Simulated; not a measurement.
## HfS2 (1T monolayer): converging the G0W0 gap

How do accuracy and time trade against each other in G0W0 on HfS2 (1T monolayer)?

Calculated with an electronic-structure code; G0W0 on PBE, plane waves, PAW.

## Step 1: Set-up

The cell holds 3 atoms: 1 Hf and 2 S. Cell: a = 3.656 Å, b = 3.656 Å, c = 29.000 Å, α = 90.0°, β = 90.0°, γ = 120.0°. Vacuum lies along c.

The structure was relaxed with PBE. The runs that relaxed it are not among those shown. Spin-orbit coupling is left out unless a step names it. The default PAW set here is soft_2. Its files were made with PBE. The Coulomb interaction is cut off across the vacuum.

## Step 2: 144 empty bands, screening to 33 eV

G0W0 replaces the xc potential by the self-energy, built once from these orbitals. Only a window of levels is corrected, while the sums run over the empty bands that the input names.

File input.yaml:

```yaml
crystal:
  lattice:
    - [3.6556486985, 0.0, 0.0]
    - [-1.8278243492, 3.1658846402, 0.0]
    - [0.0, 0.0, 29.0]
  atoms:
    - { symbol: Hf, position: [0.0, 0.0, 0.5] }
    - { symbol: S, position: [0.3333333333, 0.6666666667, 0.549798938] }
    - { symbol: S, position: [0.6666666667, 0.3333333333, 0.450201062] }
  periodic: [true, true, false]
kpoints:
  mp_grid: { grid: [6, 6, 1] }
hamiltonian:
  xc: pbe
scf:
  occupations: { method: fixed }
gw:
  n_empty_bands: 144
  ecut_chi: 33.0
  qp_bands: [v2, c2]
  qp_kpoints: band_edges
  screening: { model: contour_deformation }
```

Started as:

```console
> dft run input.yaml --threads 3 --pin off --max-ram 92160MiB --backend cuda --events-out ev --progress --plain --runs-dir out --devices 1 --max-vram 13GiB  # rebuilt from the run's record
```

Numbers of over 12 decimals in the logs are rounded to 6 here.

The log of the run:

```text
GPUs: using 1 of 1 available (devices: 1).
Engine: dft, x86_64-unknown-linux-gnu
Pseudopotentials: kind: paw
Pseudopotential: Hf, paw, valence charge 26, recommended cutoff 420 eV (normal), Hf.paw
Pseudopotential: S, paw, valence charge 6, recommended cutoff 420 eV (normal), S.paw
Functional definition: PBE
  parameter kappa = 0.804
  parameter beta = 0.066725
  exchange = pbe_x(kappa = kappa, mu = beta*pi^2/3)
  correlation = pbe_c(beta = beta)
device memory: the entry about to start is reckoned to put 2.5 GiB on a device that reports 30.3 GiB free (of which the cap on the GPU budget leaves the run 13.0 GiB)
GPU FFT provider: cuFFT
GPU libraries: cuBLAS 13.8.2, cuFFT 12.4.0, cuSOLVER 12.3.4
Crystal: 3 atoms, lattice volume = 335.627 Å³
Basis set: ecut = 420 eV, 6433 PW (Γ)
Bands: 23, of which v1, the nominal top of the filled ones, is band 19 counted from 1 (18 counted from 0)
Symmetry: 12 space group operations
Space group: P-3m1 (ITA 164), of the structure as read, at distance tolerance 6.9e-5 Å
k-points: 7 of 36
Non-local potential: Hf, projectors of the file, l = 0: 3, l = 1: 2, l = 2: 2, l = 3: 3
Non-local potential: S, projectors of the file, l = 0: 2, l = 1: 2, l = 2: 2
PAW form: soft (Blöchl's): semilocal exchange-correlation on the pseudo side does not see the compensation charge
PAW one-centre angular grid: Hf, 590 points (default); XC on 64 Gauss nodes
PAW one-centre angular grid: S, 110 points (default); XC on 64 Gauss nodes
Initial density: superposition of atomic densities (neutral atoms: chi_scale 0, normalization atom), corrected by the library's trained network
Initial wavefunctions: pseudopotential atomic-orbital guess
GPU buffer pool allocated for 125000 grid points (all kernels)
GPU transforms: local potential and band sums: pruned to the plane-wave sphere, on 25×25×200
Functional: x = pbe(κ = 0.804, μ = 0.219515), c = pbe(β = 0.066725)
SCF iter   1: F=—  HF=-17530.193916 eV  |F-HF|=—  |Δ(HF+E_count)|=         —  Δρ=6.61e-4  dr2=1.94e-3  ethr=1.77e-3  ⟨swp⟩=7.3  Hψ=883  notcnv=0  defer=13
preconditioner: auto → none  [insulator: Δε(μ)=1.304 eV  Ē_g=11.678 eV  n_scr=16 (ndim 8)  ℏωp=11.1 eV  f_vac=0.779  ε∞_Penn≈1.9]
SCF iter   2: F=—  HF=-17530.194918 eV  |F-HF|=—  |Δ(HF+E_count)|=   1.00e-3  Δρ=4.45e-4  dr2=1.22e-3  ethr=5.11e-6  ⟨swp⟩=4.0  Hψ=546  notcnv=0  defer=14
SCF iter   3: F=—  HF=-17530.195013 eV  |F-HF|=—  |Δ(HF+E_count)|=   9.44e-5  Δρ=2.40e-4  dr2=2.93e-4  ethr=3.22e-6  ⟨swp⟩=2.6  Hψ=225  notcnv=0  defer=14
SCF iter   4: F=—  HF=-17530.195262 eV  |F-HF|=—  |Δ(HF+E_count)|=   2.50e-4  Δρ=1.16e-4  dr2=4.15e-5  ethr=7.71e-7  ⟨swp⟩=3.3  Hψ=291  notcnv=0  defer=13
SCF iter   5: F=—  HF=-17530.195439 eV  |F-HF|=—  |Δ(HF+E_count)|=   1.77e-4  Δρ=3.41e-5  dr2=5.37e-6  ethr=1.09e-7  ⟨swp⟩=3.4  Hψ=352  notcnv=0  defer=13
SCF iter   6: F=-17530.195467 eV  HF=-17530.195466 eV  |F-HF|=1.11e-6  |Δ(HF+E_count)|=   2.63e-5  Δρ=6.93e-6  dr2=8.14e-8  ethr=2.63e-10  ⟨swp⟩=14.3  Hψ=1111  notcnv=0
SCF 1 converged in 6 iterations: F = -17530.195467 eV  dr2 = 8.14e-8
  greatest PAW one-centre occupation: 0.999 electrons in one spin orbital (limit 2), on the Hf atom at site 0 (counted from 0), in its partial waves of l = 0
device memory: the entry about to start is reckoned to put 3.3 GiB on a device that reports 27.3 GiB free (of which the cap on the GPU budget leaves the run 13.0 GiB)
NSCF: frozen V_eff on 7 k-points
the band table was solved once the SCF had ended and its energy, with any forces and stress, was formed, with the checks that follow a solve (1228 applications of the Hamiltonian). They found nothing against the state; the energy, forces and stress were not computed again (output.eigenvalues in the input reference)
device memory: the entry about to start is reckoned to put 4.2 GiB on a device that reports 27.4 GiB free (of which the cap on the GPU budget leaves the run 13.0 GiB)
NSCF: frozen V_eff on 7 k-points
G₀W₀ screening: q 1/7
[... further progress lines ...]
SCF converged after 6 iterations
Free energy (F): -17530.195467 eV
Harris-Foulkes:  -17530.195466 eV  (|F-HF|=1.11e-6)
Internal energy: -17530.195467 eV  (E = F + TS)
E sigma→0 (E₀):  -17530.195467 eV
Fermi energy:    -6.409423 eV
--- Per-component energies (eV) ---
  E_band       = -791.759961
  E_kinetic    = 632.966369
  E_local      = -75877.912812  (includes V_loc(G=0)·N_el)
  E_nonlocal   = -1187.034018
  E_hartree    = 37332.263905
  E_xc         = -493.533891
  E_vxc        = -440.001577  (∫ρ·V_xc dr)
  E_paw        = -8127.165377  (= ΣΔE_a)
  E_vpaw       = 1415.671842  (= ΣTr[D̂ρ^β])
  E_aug_tail   = 0.000002  (compensation charges beyond the density's cutoff)
  E_ewald      = 30190.220354
  E_smearing   = -0.000000  (= −TS)
  E_closure    = 0.000000  (closes the sum)
  Σ components = -17530.195467   (vs F -17530.195467, Δ=0.00e0)
--- Band table (eV; the first three rows and the last of 7) ---
  k-point 0: bands = [... 15 lower, -9.0121, -7.2255, -6.4094, -6.4094, -4.3417, -4.3417, -3.5886, -1.0929]
  k-point 1: bands = [... 15 lower, -8.8660, -7.8821, -6.9791, -6.8446, -4.4567, -3.5875, -3.0738, -1.5258]
  k-point 2: bands = [... 15 lower, -8.8470, -8.7319, -7.4414, -7.2299, -4.9239, -2.7058, -2.4550, -0.7297]
  k-point 6: bands = [... 15 lower, -9.7712, -8.2088, -8.2088, -8.1409, -3.6396, -2.7853, -2.7853, -0.5120]
--- G₀W₀: contour deformation, 7 samples at zero and on the imaginary axis and 2 off it, 36 q-points, 144 empty bands' worth ---
  eigenvalues of the whole cell's RPA ε∞ on this k-mesh (on a slab, of 1 + 4πα/V) = 1.1548, 3.0610, 3.0610; static W/v taken at q = 0 is 0.532964
  gw.qp_kpoints: band_edges: 7 of 7 stored k-points solved, in 1 pass; an edge of the gap read off the rows below is read off those points alone
    ik  band        ε_KS         Σx   Σc(E_QP)       V_xc       Z   E_QP_lin       E_QP  E_QP is
     0    18     -6.4094   -18.5829     2.1509   -16.2665  0.7408    -6.5757    -6.5749  root
     0    19     -6.4094   -18.5829     2.1509   -16.2665  0.7408    -6.5757    -6.5749  root
     0    20     -4.3417   -10.7056    -4.0644   -15.8582  0.7424    -3.2032    -3.2535  root
     0    21     -4.3417   -10.7056    -4.0644   -15.8582  0.7424    -3.2032    -3.2535  root
     1    18     -6.9791   -18.0941     2.0956   -15.7912  0.7352    -7.1877    -7.1864  root
     1    19     -6.8446   -17.8521     2.4330   -15.1237  0.7292    -7.1430    -7.1401  root
     1    20     -4.4567   -10.3685    -3.8560   -15.2541  0.7439    -3.3836    -3.4271  root
     1    21     -3.5875   -11.1632    -4.2045   -16.4701  0.7275    -2.4296    -2.4852  root
     2    18     -7.4414   -18.2988     2.4394   -15.5736  0.7289    -7.7300    -7.7271  root
     2    19     -7.2299   -17.9704     2.5436   -15.1241  0.7217    -7.5359    -7.5325  root
     2    20     -4.9239   -10.0354    -3.5587   -14.5588  0.7475    -3.9238    -3.9591  root
     2    21     -2.7058   -11.3241    -4.8199   -17.3025  0.7127    -1.4829    -1.5472  root
     3    18     -7.6433   -17.9285     2.7276   -14.8348  0.7149    -8.0149    -8.0094  root
     3    19     -7.4595   -18.5428     2.6048   -15.6290  0.7287    -7.7721    -7.7686  root
     3    20     -5.0939   -10.1941    -3.3939   -14.5377  0.7474    -4.1112    -4.1442  root
     3    21     -2.3394   -11.7442    -5.1342   -18.0849  0.7088    -1.0552    -1.1329  root
     4    18     -7.9317   -17.8956     2.4063   -15.2173  0.7188    -8.2068    -8.2038  root
     4    19     -6.9360   -18.1593     2.5043   -15.3795  0.7266    -7.2141    -7.2115  root
     4    20     -3.9891   -10.3345    -4.1811   -15.5616  0.7342    -2.8914    -2.9431  root
     4    21     -3.7337   -10.7149    -3.7366   -15.4721  0.7328    -2.6691    -2.7131  root
     5    18     -8.3193   -18.2401     2.8272   -15.0965  0.7008    -8.6391    -8.6357  root
     5    19     -7.5861   -18.0943     2.7056   -15.0555  0.7163    -7.9240    -7.9193  root
     5    20     -4.2242   -10.5378    -3.7277   -15.2650  0.7384    -3.1809    -3.2246  root
     5    21     -2.8924   -10.8626    -4.5000   -16.4680  0.7177    -1.7325    -1.7870  root
     6    18     -8.2088   -18.3240     2.9053   -15.1210  0.6902    -8.5106    -8.5064  root
     6    19     -8.1409   -18.0895     2.9906   -14.6820  0.7099    -8.5657    -8.5577  root
     6    20     -3.6396   -10.2412    -4.4547   -15.7625  0.7341    -2.5206    -2.5730  root
     6    21     -2.7853   -10.9791    -4.5238   -16.6104  0.7109    -1.6233    -1.6778  root
```

It took 16 s on 1 × NVIDIA H100 80GB HBM3 (shared by 6 runs) with 3 threads of AMD EPYC 7R13 (Zen 3), shared host; peak memory 1.3 GiB.

The column dr2 measures how far the density is from self-consistency, as an energy; F and HF (Harris–Foulkes) agree once it is small.

Numbers from this step:

```
bands summed                                 : 163
plane waves in the screening matrix          : 153
q-points in the mesh                         : 36
G0W0 gap on the mesh                         : 2.431 eV
k of the valence top                         : 0, 0, 0
k of the conduction bottom                   : 0, -0.5, 0
starting gap on the mesh                     : 1.315 eV
Z at the valence top                         : 0.7408
Z at the conduction bottom                   : 0.7474
least direct G0W0 gap on the computed points : 3.321 eV
```

The gap on the mesh goes from 1.32 eV to 2.43 eV, a correction of +1.12 eV. Between the two edge states, bare exchange in place of the xc potential would open the gap by 6.66 eV, and correlation takes back 5.54 eV.

## Step 3: 408 empty bands, screening to 66 eV

Another rung: the empty bands reach about as high as the screening cutoff, so the two stay in balance.

input.yaml, as its differences from that of step 2:

```diff
@@ -17,4 +17,4 @@
 gw:
-  n_empty_bands: 144
-  ecut_chi: 33.0
+  n_empty_bands: 408
+  ecut_chi: 66.0
   qp_bands: [v2, c2]
```

The log of the run:

```text
GPUs: using 1 of 1 available (devices: 1).
[...]
GPU FFT provider: cuFFT
GPU libraries: cuBLAS 13.8.2, cuFFT 12.4.0, cuSOLVER 12.3.4
Crystal: 3 atoms, lattice volume = 335.627 Å³
Basis set: ecut = 420 eV, 6433 PW (Γ)
Bands: 23, of which v1, the nominal top of the filled ones, is band 19 counted from 1 (18 counted from 0)
Symmetry: 12 space group operations
[...]
k-points: 7 of 36
[...]
GPU buffer pool allocated for 125000 grid points (all kernels)
[...]
SCF iter   1: F=—  HF=-17530.193916 eV  |F-HF|=—  |Δ(HF+E_count)|=         —  Δρ=6.61e-4  dr2=1.94e-3  ethr=1.77e-3  ⟨swp⟩=7.3  Hψ=883  notcnv=0  defer=13
[...]
SCF iter   6: F=-17530.195467 eV  HF=-17530.195466 eV  |F-HF|=1.11e-6  |Δ(HF+E_count)|=   2.63e-5  Δρ=6.93e-6  dr2=8.14e-8  ethr=2.63e-10  ⟨swp⟩=14.3  Hψ=1111  notcnv=0
SCF 1 converged in 6 iterations: F = -17530.195467 eV  dr2 = 8.14e-8
[...]
NSCF: frozen V_eff on 7 k-points
[...]
G₀W₀ screening: q 1/7
[... further progress lines ...]
SCF converged after 6 iterations
Free energy (F): -17530.195467 eV
[...]
Internal energy: -17530.195467 eV  (E = F + TS)
E sigma→0 (E₀):  -17530.195467 eV
Fermi energy:    -6.409423 eV
[...]
--- Band table (eV; the first three rows and the last of 7) ---
  k-point 0: bands = [... 15 lower, -9.0121, -7.2255, -6.4094, -6.4094, -4.3417, -4.3417, -3.5886, -1.0929]
  k-point 1: bands = [... 15 lower, -8.8660, -7.8821, -6.9791, -6.8446, -4.4567, -3.5875, -3.0738, -1.5258]
  k-point 2: bands = [... 15 lower, -8.8470, -8.7319, -7.4414, -7.2299, -4.9239, -2.7058, -2.4550, -0.7297]
  k-point 6: bands = [... 15 lower, -9.7712, -8.2088, -8.2088, -8.1409, -3.6396, -2.7853, -2.7853, -0.5120]
[...]
0    18     -6.4094   -18.5829     1.8340   -16.2665  0.7307    -6.8990    -6.8918  root
     0    19     -6.4094   -18.5829     1.8340   -16.2665  0.7307    -6.8990    -6.8918  root
     0    20     -4.3417   -10.7056    -4.3605   -15.8582  0.7352    -3.5256    -3.5496  root
     0    21     -4.3417   -10.7056    -4.3605   -15.8582  0.7352    -3.5256    -3.5496  root
     1    18     -6.9791   -18.0941     1.7983   -15.7912  0.7260    -7.4921    -7.4836  root
     1    19     -6.8446   -17.8521     2.1619   -15.1237  0.7192    -7.4229    -7.4111  root
     1    20     -4.4567   -10.3685    -4.1380   -15.2541  0.7366    -3.6884    -3.7091  root
     1    21     -3.5875   -11.1632    -4.5160   -16.4701  0.7193    -2.7709    -2.7966  root
[...]
6    18     -8.2088   -18.3240     2.6635   -15.1210  0.6805    -8.7620    -8.7483  root
     6    19     -8.1409   -18.0895     2.7530   -14.6820  0.7018    -8.8154    -8.7954  root
     6    20     -3.6396   -10.2412    -4.7460   -15.7625  0.7269    -2.8403    -2.8643  root
     6    21     -2.7853   -10.9791    -4.8316   -16.6104  0.7034    -1.9609    -1.9856  root
```

Wall time 42 s (1 × NVIDIA H100 80GB HBM3 (shared by 6 runs) with 3 threads); peak memory 1.8 GiB.

This step gave:

| Quantity | Value |
| --- | --- |
| bands summed | 427 |
| plane waves in the screening matrix | 429 |
| q-points in the mesh | 36 |
| G0W0 gap on the mesh | 2.484 eV |
| k of the valence top | 0, 0, 0 |
| k of the conduction bottom | 0, -0.5, 0 |
| starting gap on the mesh | 1.315 eV |
| Z at the valence top | 0.7307 |
| Z at the conduction bottom | 0.7401 |
| least direct G0W0 gap on the computed points | 3.342 eV |

Against the run with 6×6×1 mesh, 144 empty bands, screening to 33 eV, the gap moves by +0.05 eV.

## Step 4: 879 empty bands, screening to 110 eV

input.yaml, as its differences from that of step 3:

```diff
@@ -16,5 +16,6 @@
   occupations: { method: fixed }
+  convergence: { dr2_threshold: 1.0e-10 }
 gw:
-  n_empty_bands: 408
-  ecut_chi: 66.0
+  n_empty_bands: 879
+  ecut_chi: 110.0
   qp_bands: [v2, c2]
```

The log of the run:

```text
GPUs: using 1 of 1 available (devices: 1).
[...]
GPU FFT provider: cuFFT
GPU libraries: cuBLAS 13.8.2, cuFFT 12.4.0, cuSOLVER 12.3.4
Crystal: 3 atoms, lattice volume = 335.627 Å³
Basis set: ecut = 420 eV, 6433 PW (Γ)
Bands: 23, of which v1, the nominal top of the filled ones, is band 19 counted from 1 (18 counted from 0)
Symmetry: 12 space group operations
[...]
k-points: 7 of 36
[...]
1    21     -3.5880   -11.1632    -4.6769   -16.4701  0.7156    -2.9426    -2.9581  root
[...]
6    18     -8.2093   -18.3240     2.4778   -15.1210  0.6774    -8.9575    -8.9345  root
     6    19     -8.1414   -18.0896     2.5768   -14.6820  0.6983    -9.0063    -8.9721  root
     6    20     -3.6401   -10.2412    -4.8844   -15.7625  0.7242    -2.9883    -3.0033  root
     6    21     -2.7858   -10.9791    -4.9976   -16.6104  0.7000    -2.1354    -2.1521  root
[key lines of the parts left out:]
SCF converged after 9 iterations
Free energy (F): -17530.195467 eV
Fermi energy:    -6.409948 eV
```

The job ended after 91 s (1 × NVIDIA H100 80GB HBM3 (shared by 6 runs) with 3 threads; peak memory 2.9 GiB).

Numbers from this step:

```
bands summed                                 : 898
plane waves in the screening matrix          : 895
G0W0 gap on the mesh                         : 2.573 eV
k of the valence top                         : 0, 0, 0
k of the conduction bottom                   : 0, -0.5, 0
starting gap on the mesh                     : 1.316 eV
least direct G0W0 gap on the computed points : 3.428 eV
```

Against the run with 6×6×1 mesh, 408 empty bands, screening to 66 eV, the gap moves by +0.09 eV.

## Step 5: 1615 empty bands, screening to 165 eV

input.yaml, as its differences from that of step 4:

```diff
@@ -16,6 +16,5 @@
   occupations: { method: fixed }
-  convergence: { dr2_threshold: 1.0e-10 }
 gw:
-  n_empty_bands: 879
-  ecut_chi: 110.0
+  n_empty_bands: 1615
+  ecut_chi: 165.0
   qp_bands: [v2, c2]
```

The log of the run:

```text
GPUs: using 1 of 1 available (devices: 1).
[...]
GPU FFT provider: cuFFT
GPU libraries: cuBLAS 13.8.2, cuFFT 12.4.0, cuSOLVER 12.3.4
Crystal: 3 atoms, lattice volume = 335.627 Å³
Basis set: ecut = 420 eV, 6433 PW (Γ)
Bands: 23, of which v1, the nominal top of the filled ones, is band 19 counted from 1 (18 counted from 0)
Symmetry: 12 space group operations
[...]
k-points: 7 of 36
[...]
1    21     -3.5875   -11.1632    -4.7823   -16.4701  0.7141    -3.0531    -3.0630  root
[...]
6    18     -8.2088   -18.3240     2.3644   -15.1210  0.6774    -9.0782    -9.0473  root
     6    19     -8.1409   -18.0895     2.4668   -14.6820  0.6974    -9.1267    -9.0816  root
     6    20     -3.6396   -10.2412    -4.9746   -15.7625  0.7233    -3.0824    -3.0930  root
     6    21     -2.7853   -10.9791    -5.1078   -16.6104  0.6991    -2.2493    -2.2619  root
[key lines of the parts left out:]
SCF converged after 6 iterations
Free energy (F): -17530.195467 eV
Fermi energy:    -6.409423 eV
```

Run time: 2.3 min. Hardware: 1 × NVIDIA H100 80GB HBM3 (shared by 6 runs) with 3 threads; peak memory 5.8 GiB.

Numbers from this step:

| Property | Result |
| --- | --- |
| bands summed | 1634 |
| plane waves in the screening matrix | 1597 |
| G0W0 gap on the mesh | 2.623 eV |
| k of the valence top | 0, 0, 0 |
| k of the conduction bottom | 0, -0.5, 0 |
| starting gap on the mesh | 1.315 eV |
| least direct G0W0 gap on the computed points | 3.475 eV |

Against the run with 6×6×1 mesh, 879 empty bands, screening to 110 eV, the gap moves by +0.05 eV.

(Part 1 of 2 ends here.)

[Paths, hosts, dates, memory and timing lines, banners, echoed tables and standing remarks are left out of the program output.]

[Logs are printed without paths, hosts, clocks, repeated set-up lines and the standing remarks that a program may print on its own settings, such as how far it seeks lower states.]

[Runs of the session that timed out or met a known fault of the program may be left out.]

[Cells called generated may have been cut or substituted from an entry of the Crystallography Open Database or the Materials Project.]

[Hosts, paths, dates, database ids (printed as entryN), source tags and the programs' standing remarks are cut or masked in the printed files.]
